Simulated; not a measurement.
# 2H-WSSe monolayer: gap against applied field, fitted and tested on a withheld row

System: 2H-WSSe monolayer, 1 Se, 1 W and 1 S in the cell. Cell as run: a = 3.218, b = 3.218, c = 21.261 Å, angles 90.0, 90.0, 120.0°, 3 atoms. From the study “2H-WSSe monolayer in a perpendicular field”.

Method: plane-wave DFT, PBE-D4, built-in PAW; response to a field along the normal, atoms held. Semilocal functionals give gaps that are too small, and excitons are not included. Spin-orbit coupling is left out, which matters for the bands of elements this heavy.

The smaller of the gaps on the path and on the k-mesh, counted as 0 under 0.03 eV.

Results; the value marked ? is withheld:

```csv
applied field (V/Å),gap (eV)
-0.2,?
-0.1,1.7976
0,1.7945
0.1,1.7911
0.2,1.7874
0.35,1.7812
```

Choose a law, fit it, and give the withheld gap (applied field = -0.2 V/Å).

**Law.** A field shifts band edges to first order where they sit on different layers and to second order through mixing, so the gap is fitted as a parabola in the field. In symbols, E_g = c0 + c1 F + c2 F², with gap in eV.

**Fit.** Least squares on 5 rows gives c0 = 1.79451, c1 = -0.032435 and c2 = -0.015938.

```csv
applied field (V/Å),computed,fit,computed − fit
-0.1,1.7976,1.79759,0.00001
0,1.7945,1.79451,-0.00001
0.1,1.7911,1.79111,-0.00001
0.2,1.7874,1.78739,0.00001
0.35,1.7812,1.78121,-0.00001
```

The linear term is -0.0324 eV per V/Å and the quadratic one -0.0159 eV per (V/Å)².

**Prediction.** At applied field = -0.2 V/Å the law predicts 1.80036 eV. The computed value is 1.8004 eV, within one unit of its last digit of the prediction. The row lies beyond the fitted rows, so this is an extrapolation. The miss is of the size of the rounding of the printed values.

Measured cost of this study's runs, whether or not they are used above (PBE-D4, WSeS, 3 atoms, k-mesh 18×18×1, cutoff 420 eV), all on 2 threads of Intel Xeon 6975P-C (Granite Rapids), shared host:

| run | runs | wall time |
| --- | --- | --- |
| SCF, bands and DOS | 2 | 21 s each |
| SCF and bands | 4 | 11 to 12 s each |

[Logs are printed without paths, hosts, clocks, repeated set-up lines and the standing remarks that a program may print on its own settings, such as how far it seeks lower states.]

[Hosts, paths, dates, database ids (printed as entryN), source tags and the programs' standing remarks are cut or masked in the printed files.]

[Maps of the electrostatic potential energy from the program leave out the sawtooth potential of an applied field or a dipole correction, so their vacuum need not be flat; planar profiles and work functions include it.]
